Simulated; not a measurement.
# Si_i (4-fold void) (+2) in a 54-atom cell of SiC (F-43m)

How does the lattice of SiC (F-43m) respond to Si_i (4-fold void) at charge +2, and which states lie at the filling edge? The model is a cell of 54 host atoms with 1 Si put in.

Program: an electronic-structure code. Level of theory: plane-wave PAW DFT, r2SCAN; relaxation and single points of a defect supercell at fixed charge in a uniform background. Results are calculated unless marked as measured.

## Step 1: The structure

The cell holds 55 atoms: 28 Si and 27 C. Cell: a = 9.242 Å, b = 9.242 Å, c = 9.242 Å, α = 60.0°, β = 60.0°, γ = 60.0°. It derives from SiC (space group F-43m). Nearest the centre at fractional (0.250, 0.917, 0.250): Si55 at 0.00 Å, Si21 at 1.89 Å, Si3 at 1.89 Å, Si19 at 1.89 Å, Si33 at 1.89 Å, C4 at 2.18 Å, C20 at 2.18 Å, C2 at 2.18 Å. The cell carries charge +2.

Structure file:

```xyz
55
Lattice="0.0000 6.5349 6.5349 6.5349 0.0000 6.5349 6.5349 6.5349 0.0000" Properties=species:S:1:pos:R:3 pbc="T T T"
Si    0.0000    0.0000    0.0000
C     1.0891    1.0891    1.0891
Si    2.1783    2.1783    0.0000
C     3.2674    3.2674    1.0891
Si    4.3566    4.3566    0.0000
C     5.4457    5.4457    1.0891
Si    2.1783    0.0000    2.1783
C     3.2674    1.0891    3.2674
Si    4.3566    2.1783    2.1783
C     5.4457    3.2674    3.2674
Si    6.5349    4.3566    2.1783
C     7.6240    5.4457    3.2674
Si    4.3566    0.0000    4.3566
C     5.4457    1.0891    5.4457
Si    6.5349    2.1783    4.3566
C     7.6240    3.2674    5.4457
Si    8.7132    4.3566    4.3566
C     9.8023    5.4457    5.4457
Si    0.0000    2.1783    2.1783
C     1.0891    3.2674    3.2674
Si    2.1783    4.3566    2.1783
C     3.2674    5.4457    3.2674
Si    4.3566    6.5349    2.1783
C     5.4457    7.6240    3.2674
Si    2.1783    2.1783    4.3566
C     3.2674    3.2674    5.4457
Si    4.3566    4.3566    4.3566
C     5.4457    5.4457    5.4457
Si    6.5349    6.5349    4.3566
C     7.6240    7.6240    5.4457
Si    4.3566    2.1783    6.5349
C     5.4457    3.2674    7.6240
Si    6.5349    4.3566    6.5349
C     7.6240    5.4457    7.6240
Si    8.7132    6.5349    6.5349
C     9.8023    7.6240    7.6240
Si    0.0000    4.3566    4.3566
C     1.0891    5.4457    5.4457
Si    2.1783    6.5349    4.3566
C     3.2674    7.6240    5.4457
Si    4.3566    8.7132    4.3566
C     5.4457    9.8023    5.4457
Si    2.1783    4.3566    6.5349
C     3.2674    5.4457    7.6240
Si    4.3566    6.5349    6.5349
C     5.4457    7.6240    7.6240
Si    6.5349    8.7132    6.5349
C     7.6240    9.8023    7.6240
Si    4.3566    4.3566    8.7132
C     5.4457    5.4457    9.8023
Si    6.5349    6.5349    8.7132
C     7.6240    7.6240    9.8023
Si    8.7132    8.7132    8.7132
C     9.8023    9.8023    9.8023
Si    7.6240    3.2674    7.6240
```

Screening for the image-charge correction: ε∞ = 7.06, ε0 = 10.43, computed on the host (DFPT, PBEsol, on the r2SCAN cell), and a cell off the functional's own equilibrium shifts the ionic part.

The cell's shortest repeat is 9.2 Å.

## Step 2: Geometry, r2SCAN

Each atom starts 0.05 Å or so off its site in a random direction: a symmetric start keeps its symmetry, and would miss off-centre moves and Jahn–Teller distortions. Forces are taken on a 2×2×2 shifted mesh. The cell holds 2 electrons fewer than the neutral one, with a uniform background that keeps it neutral on the whole.

The input, qp2.relax/input.yaml:

```yaml
crystal:
  lattice:
    - [0.0, 2.17829624, 2.17829624]
    - [2.17829624, 0.0, 2.17829624]
    - [2.17829624, 2.17829624, 0.0]
  atoms:
    - { symbol: Si, position: [0.0, 0.0, 0.0] }
    - { symbol: C, position: [0.25, 0.25, 0.25] }
  supercell: [3, 3, 3]
  defects: [{ interstitial: { symbol: Si, position: [0.25, 0.916667, 0.25] } }]
total_charge: 2
basis:
  ecutwfc: 500
  xc_grid: 2
hamiltonian:
  xc: r2scan
  pseudopotentials: { kind: paw, paw: { folder: soft_1 } }
kpoints:
  mp_grid: { grid: [2, 2, 2], shift: [0.5, 0.5, 0.5] }
scf:
  occupations: { method: fixed }
  max_iter: 100
output:
  forces: true
  charged_corrections: { epsilon: 7.06, static_epsilon: 10.43 }
relax:
  f_tol: 0.02
  max_steps: 80
  random_displacement: { amplitude: 0.05, seed: 4355 }
checkpoint:
  write: "../qp2.relax.run"
  compress: false
  write_wavefunctions: true
  write_every: 100000
```

Command:

```sh
> dft run input.yaml --threads 4 --pin off --max-ram 7536MiB --backend cpu --events-out ev --progress --plain --runs-dir out
```

Numbers of over 12 decimals in the logs are rounded to 6 here.

Output:

```text
[... repeated set-up lines and file paths are left out, and long positions are rounded to six places ...]
Engine: dft, aarch64-unknown-linux-gnu
Pseudopotentials: kind: paw
Pseudopotential: Si, paw, valence charge 4, recommended cutoff 500 eV (meta_gga), soft_1/Si.paw
Pseudopotential: C, paw, valence charge 4, recommended cutoff 500 eV (meta_gga), soft_1/C.paw
Functional definition: r2SCAN
  parameter k0 = 0.174
  parameter k1 = 0.065
  parameter a1 = 4.9479
  exchange = r2scan_x(k0 = k0, k1 = k1, a1 = a1)
  correlation = r2scan_c
Crystal: 55 atoms, lattice volume = 558.142 Å³
Basis set: ecut = 500 eV, 14163 PW (Γ), exchange–correlation on 144×144×144 points (8 copies of the dense FFT grid, shifted against one another)
Bands: 164, of which v1, the nominal top of the filled ones, is band 109 counted from 1 (108 counted from 0)
Symmetry: 1 space group operations
k-points: 4 of 8 (time reversal used)
Non-local potential: Si, projectors of the file, l = 0: 2, l = 1: 2, l = 2: 1
Non-local potential: C, projectors of the file, l = 0: 2, l = 1: 2, l = 2: 1
PAW form: soft (Blöchl's): semilocal exchange-correlation on the pseudo side does not see the compensation charge
PAW frozen core: Si, regenerated for the run's functional (the file was generated under x = pbe(κ = 0.804, μ = 0.219515), c = pbe(β = 0.066725))
PAW frozen core: C, regenerated for the run's functional (the file was generated under x = pbe(κ = 0.804, μ = 0.219515), c = pbe(β = 0.066725))
PAW one-centre angular grid: Si, 302 points (default); XC on 160 Gauss nodes
PAW one-centre angular grid: C, 302 points (default); XC on 219 of its mesh's 2255 points in the sphere
Initial density: superposition of atomic densities (chi_scale 0.1, normalization cell, long waves kept (reshape's long-wave potential 0.07 eV rms))
Initial wavefunctions: pseudopotential atomic-orbital guess
Functional: x = r2scan, c = r2scan; τ floored in thin density (d = 2e-4 eV/Å³)
SCF iter   1: F=—  HF=-24738.794207 eV  |F-HF|=—  |Δ(HF+E_count)|=         —  Δρ=1.34e-1  dr2=1.25e2  dr2_τ=1.37e1  ethr=3.10e-3  ⟨swp⟩=5.0  Hψ=2306  notcnv=0  defer=211
preconditioner: auto → Resta (q_TF=auto, 2.333 Å⁻¹)  ε∞=3.9  [insulator: Δε(μ)=1.637 eV  Ē_g=13.514 eV  n_scr=112 (ndim 8)  ℏωp=23.2 eV  f_vac=0.000  ε∞_Penn≈3.9]
SCF iter   2: F=—  HF=-24707.258596 eV  |F-HF|=—  |Δ(HF+E_count)|=    3.15e1  Δρ=5.02e-2  dr2=1.40e1  dr2_τ=1.40e0  ethr=3.10e-3  ⟨swp⟩=3.5  Hψ=1436  notcnv=0  defer=207
SCF iter   3: F=—  HF=-24707.634236 eV  |F-HF|=—  |Δ(HF+E_count)|=   3.76e-1  Δρ=1.87e-2  dr2=1.35e0  dr2_τ=5.16e-2  ethr=3.10e-3  ⟨swp⟩=3.0  Hψ=888  notcnv=0  defer=209
SCF iter   4: F=—  HF=-24707.879443 eV  |F-HF|=—  |Δ(HF+E_count)|=   2.45e-1  Δρ=2.76e-3  dr2=6.89e-2  dr2_τ=4.76e-3  ethr=6.20e-4  ⟨swp⟩=3.2  Hψ=1130  notcnv=0  defer=211
SCF iter   5: F=—  HF=-24707.875968 eV  |F-HF|=—  |Δ(HF+E_count)|=   3.48e-3  Δρ=7.59e-4  dr2=2.42e-3  dr2_τ=1.94e-4  ethr=3.16e-5  ⟨swp⟩=4.0  Hψ=804  notcnv=0  defer=212
SCF iter   6: F=—  HF=-24707.876645 eV  |F-HF|=—  |Δ(HF+E_count)|=   6.77e-4  Δρ=2.42e-4  dr2=5.26e-4  dr2_τ=3.91e-5  ethr=1.11e-6  ⟨swp⟩=2.0  Hψ=1100  notcnv=0  defer=212
SCF iter   7: F=—  HF=-24707.876615 eV  |F-HF|=—  |Δ(HF+E_count)|=   3.03e-5  Δρ=6.26e-5  dr2=2.78e-5  dr2_τ=2.13e-6  ethr=2.41e-7  ⟨swp⟩=2.0  Hψ=831  notcnv=0  defer=212
SCF iter   8: F=-24707.876617 eV  HF=-24707.876617 eV  |F-HF|=7.22e-8  |Δ(HF+E_count)|=   2.14e-6  Δρ=1.59e-5  dr2=1.36e-6  dr2_τ=1.16e-7  ethr=4.59e-9  ⟨swp⟩=5.0  Hψ=2155  notcnv=0
SCF 1 converged in 8 iterations: F = -24707.876617 eV  dr2 = 1.36e-6
  greatest PAW one-centre occupation: 0.883 electrons in one spin orbital (limit 2), on the Si atom at site 54 (counted from 0), in its partial waves of l = 0
relax step   1: F+E_penalty+E_count = -24707.87661678 eV  Δ(F+E_penalty+E_count) = +0.000e0 eV  max|allowed force component| = 1.096e1 eV/Å  Δτ_max = 0.0000 Å  (8 SCF iters, dr2 threshold 1.00e-5 eV, accepted)
[... the SCF cycles and remarks between the steps are left out from here to the last step ...]
relax step   2: F+E_penalty+E_count = -24715.47423391 eV  Δ(F+E_penalty+E_count) = -7.598e0 eV  max|allowed force component| = 3.678e0 eV/Å  Δτ_max = 0.1961 Å  (5 SCF iters, dr2 threshold 1.00e-4 eV, accepted)
relax step   3: F+E_penalty+E_count = -24716.95683261 eV  Δ(F+E_penalty+E_count) = -1.483e0 eV  max|allowed force component| = 4.341e-1 eV/Å  Δτ_max = 0.2000 Å  (6 SCF iters, dr2 threshold 1.00e-4 eV, accepted)
relax step   4: F+E_penalty+E_count = -24716.96348778 eV  Δ(F+E_penalty+E_count) = -6.655e-3 eV  max|allowed force component| = 7.017e-1 eV/Å  Δτ_max = 0.1266 Å  (5 SCF iters, dr2 threshold 1.18e-5 eV, accepted)
relax step   5: F+E_penalty+E_count = -24717.00667664 eV  Δ(F+E_penalty+E_count) = -4.319e-2 eV  max|allowed force component| = 3.113e-1 eV/Å  Δτ_max = 0.0462 Å  (4 SCF iters, dr2 threshold 3.08e-5 eV, accepted)
relax step   6: F+E_penalty+E_count = -24716.97664990 eV  Δ(F+E_penalty+E_count) = +3.003e-2 eV  max|allowed force component| = 8.753e-1 eV/Å  Δτ_max = 0.1308 Å  (5 SCF iters, dr2 threshold 1.91e-5 eV, rejected (line search))
relax step   7: F+E_penalty+E_count = -24717.03325141 eV  Δ(F+E_penalty+E_count) = -2.657e-2 eV  max|allowed force component| = 6.659e-2 eV/Å  Δτ_max = 0.0654 Å  (7 SCF iters, accepted)
relax step   8: F+E_penalty+E_count = -24717.03855110 eV  Δ(F+E_penalty+E_count) = -5.300e-3 eV  max|allowed force component| = 1.288e-1 eV/Å  Δτ_max = 0.0775 Å  (7 SCF iters, accepted)
relax step   9: F+E_penalty+E_count = -24717.04171718 eV  Δ(F+E_penalty+E_count) = -3.166e-3 eV  max|allowed force component| = 9.710e-2 eV/Å  Δτ_max = 0.0138 Å  (5 SCF iters, dr2 threshold 1.04e-6 eV, accepted)
relax step  10: F+E_penalty+E_count = -24717.04914723 eV  Δ(F+E_penalty+E_count) = -7.430e-3 eV  max|allowed force component| = 1.065e-1 eV/Å  Δτ_max = 0.0827 Å  (5 SCF iters, dr2 threshold 5.36e-6 eV, accepted)
relax step  11: F+E_penalty+E_count = -24717.08969898 eV  Δ(F+E_penalty+E_count) = -4.055e-2 eV  max|allowed force component| = 6.895e-1 eV/Å  Δτ_max = 0.1555 Å  (5 SCF iters, dr2 threshold 6.45e-6 eV, accepted)
relax step  12: F+E_penalty+E_count = -24717.29110565 eV  Δ(F+E_penalty+E_count) = -2.014e-1 eV  max|allowed force component| = 6.626e-1 eV/Å  Δτ_max = 0.2000 Å  (5 SCF iters, dr2 threshold 1.00e-4 eV, accepted)
relax step  13: F+E_penalty+E_count = -24717.45364272 eV  Δ(F+E_penalty+E_count) = -1.625e-1 eV  max|allowed force component| = 9.660e-1 eV/Å  Δτ_max = 0.1961 Å  (5 SCF iters, dr2 threshold 1.00e-4 eV, accepted)
relax step  14: F+E_penalty+E_count = -24717.66407165 eV  Δ(F+E_penalty+E_count) = -2.104e-1 eV  max|allowed force component| = 4.850e-1 eV/Å  Δτ_max = 0.2000 Å  (5 SCF iters, dr2 threshold 1.00e-4 eV, accepted)
relax step  15: F+E_penalty+E_count = -24717.83738295 eV  Δ(F+E_penalty+E_count) = -1.733e-1 eV  max|allowed force component| = 6.235e-1 eV/Å  Δτ_max = 0.1932 Å  (5 SCF iters, dr2 threshold 5.93e-5 eV, accepted)
relax step  16: F+E_penalty+E_count = -24718.10978736 eV  Δ(F+E_penalty+E_count) = -2.724e-1 eV  max|allowed force component| = 9.753e-1 eV/Å  Δτ_max = 0.1951 Å  (5 SCF iters, dr2 threshold 9.80e-5 eV, accepted)
relax step  17: F+E_penalty+E_count = -24718.49135596 eV  Δ(F+E_penalty+E_count) = -3.816e-1 eV  max|allowed force component| = 1.206e0 eV/Å  Δτ_max = 0.1950 Å  (6 SCF iters, dr2 threshold 1.00e-4 eV, accepted)
relax step  18: F+E_penalty+E_count = -24719.04384662 eV  Δ(F+E_penalty+E_count) = -5.525e-1 eV  max|allowed force component| = 1.086e0 eV/Å  Δτ_max = 0.2000 Å  (6 SCF iters, dr2 threshold 1.00e-4 eV, accepted)
relax step  19: F+E_penalty+E_count = -24719.24899829 eV  Δ(F+E_penalty+E_count) = -2.052e-1 eV  max|allowed force component| = 1.618e0 eV/Å  Δτ_max = 0.1951 Å  (5 SCF iters, dr2 threshold 1.00e-4 eV, accepted)
relax step  20: F+E_penalty+E_count = -24719.40757315 eV  Δ(F+E_penalty+E_count) = -1.586e-1 eV  max|allowed force component| = 1.760e-1 eV/Å  Δτ_max = 0.0626 Å  (4 SCF iters, dr2 threshold 1.00e-4 eV, accepted)
relax step  21: F+E_penalty+E_count = -24719.39488887 eV  Δ(F+E_penalty+E_count) = +1.268e-2 eV  max|allowed force component| = 3.502e-1 eV/Å  Δτ_max = 0.0220 Å  (5 SCF iters, dr2 threshold 1.94e-6 eV, rejected (line search))
SCF iter   1: F=—  HF=-24719.412338 eV  |F-HF|=—  |Δ(HF+E_count)|=         —  Δρ=9.37e-4  dr2=5.49e-3  dr2_τ=5.17e-3  ethr=2.33e-5  ⟨swp⟩=6.0  Hψ=1482  notcnv=0  defer=212
SCF iter   2: F=—  HF=-24719.412154 eV  |F-HF|=—  |Δ(HF+E_count)|=   1.84e-4  Δρ=5.30e-4  dr2=1.42e-3  dr2_τ=1.03e-5  ethr=2.52e-6  ⟨swp⟩=2.0  Hψ=942  notcnv=0  defer=212
SCF iter   3: F=—  HF=-24719.411988 eV  |F-HF|=—  |Δ(HF+E_count)|=   1.66e-4  Δρ=8.36e-5  dr2=3.08e-5  dr2_τ=2.22e-6  ethr=6.49e-7  ⟨swp⟩=2.0  Hψ=896  notcnv=0  defer=212
SCF iter   4: F=—  HF=-24719.411775 eV  |F-HF|=—  |Δ(HF+E_count)|=   2.13e-4  Δρ=2.31e-5  dr2=2.42e-6  dr2_τ=1.13e-7  ethr=1.41e-8  ⟨swp⟩=2.0  Hψ=788  notcnv=0  defer=211
SCF iter   5: F=—  HF=-24719.411776 eV  |F-HF|=—  |Δ(HF+E_count)|=   1.06e-6  Δρ=4.99e-6  dr2=1.72e-7  dr2_τ=2.30e-8  ethr=1.11e-9  ⟨swp⟩=2.0  Hψ=896  notcnv=0  defer=211
SCF iter   6: F=-24719.411776 eV  HF=-24719.411776 eV  |F-HF|=2.68e-9  |Δ(HF+E_count)|=   6.42e-9  Δρ=1.49e-6  dr2=1.10e-8  dr2_τ=8.54e-10  ethr=4.59e-11  ⟨swp⟩=4.2  Hψ=1961  notcnv=0
SCF 22 converged in 6 iterations: F = -24719.411776 eV  dr2 = 1.10e-8
relax step  22: F+E_penalty+E_count = -24719.41177631 eV  Δ(F+E_penalty+E_count) = -4.203e-3 eV  max|allowed force component| = 1.812e-2 eV/Å  Δτ_max = 0.0079 Å  (6 SCF iters, accepted)
NSCF: frozen V_eff on 4 k-points
the band table was solved once a step of the walk had ended and its energy, with any forces and stress, was formed, with the checks that follow a solve (3851 applications of the Hamiltonian). They found nothing against the state; [...]
iter 1 solved again at ethr=5.02e-12 eV; its pass at ethr=3.10e-3 eV (dr2=1.09e-8 eV) is discarded
SCF iter   1: F=—  HF=-24719.411776 eV  |F-HF|=—  |Δ(HF+E_count)|=         —  Δρ=1.49e-6  dr2=1.10e-8  dr2_τ=8.52e-10  ethr=5.02e-12  ⟨swp⟩=1.0  Hψ=1828  notcnv=0
SCF iter   2: F=-24719.411776 eV  HF=-24719.411776 eV  |F-HF|=2.03e-9  |Δ(HF+E_count)|=   2.68e-9  Δρ=8.61e-7  dr2=3.35e-9  dr2_τ=9.15e-11  ethr=5.02e-12  ⟨swp⟩=3.0  Hψ=1487  notcnv=0
SCF 23 converged in 2 iterations: F = -24719.411776 eV  dr2 = 3.35e-9
NSCF: frozen V_eff on 4 k-points
the band table was solved once a step of the walk had ended and its energy, with any forces and stress, was formed, with the checks that follow a solve (2498 applications of the Hamiltonian). They found nothing against the state; [...]
SCF converged after 2 iterations
Free energy (F): -24719.411776 eV
Harris-Foulkes:  -24719.411776 eV  (|F-HF|=2.03e-9)
Internal energy: -24719.411776 eV  (E = F + TS)
E sigma→0 (E₀):  -24719.411776 eV
Fermi energy:    12.011813 eV
--- Per-component energies (eV) ---
  E_band       = 735.082538
  E_kinetic    = 3645.241282
  E_local      = -2548.096462  (includes V_loc(G=0)·N_el)
  E_nonlocal   = 1203.407600
  E_hartree    = 876.826063
  E_xc         = -2778.653881
  E_vxc        = -3214.978759  (∫ρ·V_xc dr)
  E_paw        = -17255.067208  (= ΣΔE_a)
  E_vpaw       = -253.839651  (= ΣTr[D̂ρ^β])
  E_aug_tail   = 0.000408  (compensation charges beyond the density's cutoff)
  E_vtau       = 149.695872  (kinetic-family band-sum trace: ∫τ·v_τ [+ j·A + Jᵃ·Aᵃ] dr)
  E_ewald      = -7860.260556
  E_core_change = -2.809022  (= ΣΔE_core)
  E_smearing   = -0.000000  (= −TS)
  E_closure    = 0.000000  (closes the sum)
  E_deformation_potential = 37.057243  (in the stress; not in F)
  Σ components = -24719.411776   (vs F -24719.411776, Δ=0.00e0)
--- Forces (eV/Å), atoms counted from 1 ---
  atom   1  Si    -0.00578339    -0.01243203    -0.00300169
  atom   2  C      0.01805307    -0.00598856     0.00934486
  atom   3  Si     0.00886665     0.00425371     0.00348754
  atom   4  C     -0.00176093     0.00245090     0.00084471
  [... 11 atoms left out ...]
  atom  16  C      0.01282454     0.01111356    -0.00436512
  [... 2 atoms left out ...]
  atom  19  Si    -0.00522191     0.00660859    -0.00466708
  atom  20  C     -0.00114441     0.00195826     0.00181072
  atom  21  Si     0.00944289     0.00156670    -0.00105029
  [... 11 atoms left out ...]
  atom  33  Si    -0.00188300    -0.00322320     0.00443355
  atom  34  C     -0.00209530    -0.00204120     0.00081793
  [... 20 atoms left out ...]
  atom  55  Si    -0.00433634     0.01468713    -0.00111960
  max |Σ_I F_I| component: 7.63e-3 eV/Å
--- Charged-cell corrections in eV (Makov–Payne, q = +2.000 e, ε = 10.430) ---
  F (periodic)     = -24719.411776  (uncorrected; the corrections below are reported, never added to it)
  E_corr1          = +0.968625  (monopole, q²α_M/2εL)
  F Makov-Payne    = -24718.443152  (F + E_corr1; no measured alignment; for a localised charge, not one spread in a band: unchecked)
  no potential alignment in this run, which stands beside a crystal: run the host's input off dft write-host-input, and read the two finished runs by dft place-levels (neither reads a slab, a wire or a sheet, whose cell leaves a vacuum)
--- Band table (eV) ---
  k-point 0: bands = ["-7.4292", "-5.9140", "-5.1584", "-4.9504", [... 156 left out ...] "18.4397", "18.4399", "18.5882", "18.6266"]
  k-point 1: bands = ["-7.3661", "-5.9095", "-5.5267", "-5.1777", [... 156 left out ...] "18.2209", "18.2575", "18.3153", "18.3798"]
  [... further k-points left out ...]
--- Relaxed structure (22 steps of the walk, 20 accepted, 0 SCFs on fresh bases) ---
  F+E_penalty+E_count = -24719.41177631 eV   max|allowed force component| = 1.812e-2 eV/Å
  atoms:
    - { symbol: Si, position: [-0.014053, 0.017920, -0.013108] }
    - { symbol: C, position: [0.086463, 0.078387, 0.087300] }
    - { symbol: Si, position: [-0.013138, 0.015011, 0.349345] }
    - { symbol: C, position: [0.085268, 0.085817, 0.420139] }
    [... 11 atoms left out ...]
    - { symbol: C, position: [0.086439, 0.753013, 0.412683] }
    [... 2 atoms left out ...]
    - { symbol: Si, position: [0.348415, 0.015077, -0.012200] }
    - { symbol: C, position: [0.419236, 0.085806, 0.086199] }
    - { symbol: Si, position: [0.334672, 0.001195, 0.335537] }
    [... 11 atoms left out ...]
    - { symbol: Si, position: [0.348408, 0.653472, 0.349393] }
    - { symbol: C, position: [0.419264, 0.751842, 0.420156] }
    [... 20 atoms left out ...]
    - { symbol: Si, position: [0.167788, 0.834447, 0.168670] }
```

Run time: 5.6 min. Hardware: 4 threads of Arm Neoverse V2, shared host; peak memory 2.7 GiB; 22 min of CPU time.

Relaxation path:

| step | energy less that of the first step (eV) | largest force component (eV/Å) |
| --- | --- | --- |
| 1 | 0.0000 | 10.9561 |
| 2 | -7.5976 | 3.6779 |
| 3 | -9.0802 | 0.4341 |
| 4 | -9.0869 | 0.7017 |
| 5 | -9.1301 | 0.3113 |
| 6 | -9.1000 | 0.8753 |
| 7 | -9.1566 | 0.0666 |
| 8 | -9.1619 | 0.1288 |
| 9 | -9.1651 | 0.0971 |
| 10 | -9.1725 | 0.1065 |
| 11 | -9.2131 | 0.6895 |
| 12 | -9.4145 | 0.6626 |
| 13 | -9.5770 | 0.9660 |
| 14 | -9.7875 | 0.4850 |
| 15 | -9.9608 | 0.6235 |
| 16 | -10.2332 | 0.9753 |
| 17 | -10.6147 | 1.2061 |
| 18 | -11.1672 | 1.0858 |
| 19 | -11.3724 | 1.6175 |
| 20 | -11.5310 | 0.1760 |
| 21 | -11.5183 | 0.3502 |
| 22 | -11.5352 | 0.0181 |

Relaxation steps 6, 21 were tried and not accepted.

The atoms that moved most (Å, from the sites as typed, ahead of the random displacement, the mean shift of all atoms taken out):

| atom | dx | dy | dz | length |
| --- | --- | --- | --- | --- |
| Si55 | -1.068 | -1.068 | -1.068 | 1.850 |
| Si19 | 0.020 | 0.019 | 0.204 | 0.206 |
| Si33 | 0.020 | 0.204 | 0.019 | 0.206 |
| Si3 | 0.204 | 0.019 | 0.019 | 0.205 |
| Si31 | -0.177 | 0.032 | 0.032 | 0.183 |
| Si1 | 0.032 | -0.177 | 0.032 | 0.183 |
| Si15 | 0.032 | 0.032 | -0.177 | 0.183 |
| C14 | 0.053 | 0.053 | 0.053 | 0.092 |

The largest force component ends at 0.0181 eV/Å, within the tolerance of 0.02 eV/Å. The energy fell by 11.54 eV, counted from the randomly displaced start.

Neighbours of Si55 at the end:

| atom | distance (Å) |
| --- | --- |
| C14 | 1.832 |
| C2 | 1.841 |
| C32 | 1.841 |
| C16 | 1.841 |
| Si3 | 2.361 |
| Si19 | 2.361 |
| Si33 | 2.361 |
| Si1 | 2.376 |
| Si15 | 2.377 |
| Si31 | 2.377 |

Among the atoms that came to bonding distance: Si55–Si1 2.38 Å (from 3.61); Si55–C14 1.83 Å (from 3.77); Si55–Si15 2.38 Å (from 3.61).

(Continued in part 2 of 2.)

[Logs are printed without paths, hosts, clocks, repeated set-up lines and the standing remarks that a program may print on its own settings, such as how far it seeks lower states.]

[Hosts, paths, dates, database ids (printed as entryN), source tags and the programs' standing remarks are cut or masked in the printed files.]

[A defect's name tells the site on which it was built; relaxed atoms can leave that site.]

[For some hosts the program warned that the k-mesh of the response run may be too coarse for force constants and the static dielectric constant; such warnings are not shown here.]
